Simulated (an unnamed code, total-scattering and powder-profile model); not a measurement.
# AgRuS2: what the settings do to G(r)

Space group Pmmm (no. 47), a = 3.0644 Å, b = 3.5106 Å, c = 7.0547 Å.

```csv
site,atom,x,y,z
1h,Ag,1/2,1/2,1/2
1a,Ru,0,0,0
2r,S,0,1/2,0.7889
```

A made-up structure: cell and coordinates come from a PBE relaxation of a made-up starting structure.

G(r) = 4πr[ρ(r) − ρ₀] is calculated in real space: each pair gives a Gaussian of variance (Ui + Uj)(1 − δ₂/r² + Qbroad²r²) and weight bi bj/⟨b⟩², damped by exp(−(Qdamp r)²/2) and cut at Qmax. Base settings: X-ray weights (bi = Z), Uiso Ag 0.0092, Ru 0.01, S 0.0122 Å², Qmax 22 Å⁻¹, Qdamp 0.03 Å⁻¹, Qbroad 0.02 Å⁻¹, δ₂ 1 Å², r up to 10.0 Å.

Maxima of clear prominence from the shortest distance on (24 at most), r in Å (G in Å⁻²): 2.39 (0.9), 3.06 (0.5), 4.25 (5.1), 6.12 (3.9), 6.49 (2.9), 7.03 (-0.5), 7.75 (3.9), 8.56 (2.8), 9.36 (0.4), 9.91 (4.2).

Change: Uiso to Ag 0.0184, Ru 0.02, S 0.0244.

Maxima: 2.40 (0.6), 3.06 (-0.1), 4.25 (3.4), 6.19 (2.9), 7.75 (2.3), 8.54 (1.5), 9.88 (2.4). Against the base, the maximum nearest 2.39 Å goes from 0.9 to 0.6 Å⁻² (shells may merge or split there), the r.m.s. of G beyond 7.0 Å goes from 2.20 to 1.45 and the largest change of G is -1.8 Å⁻², at 9.9 Å. Widths go as √(Ui + Uj), so peaks sink and close shells merge.

Change: Uiso to Ag 0.0368, Ru 0.04, S 0.0488.

Maxima: 2.42 (0.2), 4.26 (2.3), 6.27 (2.2), 7.77 (1.0), 8.50 (0.4). Against the base, the maximum nearest 2.39 Å goes from 0.9 to 0.2 Å⁻² (shells may merge or split there), the r.m.s. of G beyond 7.0 Å goes from 2.20 to 0.87 and the largest change of G is -2.9 Å⁻², at 9.9 Å. Widths go as √(Ui + Uj), so peaks sink and close shells merge.

Measured cost of a run of the study that this comes from (unnamed code, cell relaxation, PBE, AgRuS2, 4 atoms, k-mesh 8×7×4, cutoff 420 eV): 6.2 s on 4 threads of AMD EPYC 9R45 (Zen 5), shared host.

[Logs are printed without paths, hosts, clocks, repeated set-up lines and the standing remarks that a program may print on its own settings, such as how far it seeks lower states.]

[A formula made up here can match a known compound.]
